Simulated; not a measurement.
Computed results, one entry a study.

```xyz
6
Lattice="3.810 0.000 0.000 -1.905 3.300 0.000 0.000 0.000 26.077" Properties=species:S:1:pos:R:3 subject="Simulated STM of 1T-CoClI, 2 layers, AA" method="plane-wave DFT, r2SCAN-D4, built-in PAW; Tersoff-Hamann images (and 3 further levels or steps)" program="unnamed code" settings_of_one_run="cutoff 500 eV, 18×18×1 k-mesh, smearing width 0.05 eV, collinear spin, surface 1T-CoClI, 2 layers, AA, biases (-1, -1.5, -2.5, 1, 1.5, 2.5) V, heights (2.5, 4) Å, starting moments 0.17 2.54 0.12 -0.17 -2.54 -0.12 μB" cost="6 runs, 33 min in all on 4 threads of Arm Neoverse V1, shared host (the runs of this entry)" notes="The run is spin-polarised, with a total moment of 0.00 μB a cell (absolute 6.10). The program’s warnings: stability check not made and xc potential rough in thin density. Spin-orbit coupling is left out, which matters for the bands of elements this heavy." filled_states_sample_bias_minus_1_v_setpoint_the_mean_density_at_2p5_a="corrugation 0.39 Å, highest over Cl" filled_states_sample_bias_minus_1_v_setpoint_the_mean_density_at_4_a="corrugation 0.13 Å, highest over Cl" filled_states_sample_bias_minus_1p5_v_setpoint_the_mean_density_at_2p5_a="corrugation 0.61 Å, highest over Cl" filled_states_sample_bias_minus_1p5_v_setpoint_the_mean_density_at_4_a="corrugation 0.29 Å, highest over Cl" filled_states_sample_bias_minus_2p5_v_setpoint_the_mean_density_at_2p5_a="corrugation 0.68 Å, highest over Cl" filled_states_sample_bias_minus_2p5_v_setpoint_the_mean_density_at_4_a="corrugation 0.26 Å, highest over Cl" empty_states_sample_bias_plus_1_v_setpoint_the_mean_density_at_2p5_a="corrugation 0.90 Å, highest over Cl" empty_states_sample_bias_plus_1_v_setpoint_the_mean_density_at_4_a="corrugation 0.26 Å, highest over Cl" empty_states_sample_bias_plus_1p5_v_setpoint_the_mean_density_at_2p5_a="corrugation 0.55 Å, highest over Cl" empty_states_sample_bias_plus_1p5_v_setpoint_the_mean_density_at_4_a="corrugation 0.30 Å, highest over Cl" empty_states_sample_bias_plus_2p5_v_setpoint_the_mean_density_at_2p5_a="corrugation 0.38 Å, highest over Cl" empty_states_sample_bias_plus_2p5_v_setpoint_the_mean_density_at_4_a="corrugation 0.13 Å, highest over Cl"
I     1.905    1.100    8.500
Co    0.000    0.000   10.162
Cl    0.000    2.200   11.343
I     1.905    1.100   14.729
Co    0.000    0.000   16.391
Cl    0.000    2.200   17.577
```

[Logs are printed without paths, hosts, clocks, repeated set-up lines and the standing remarks that a program may print on its own settings, such as how far it seeks lower states.]

[Hosts, paths, dates, database ids (printed as entryN), source tags and the programs' standing remarks are cut or masked in the printed files.]
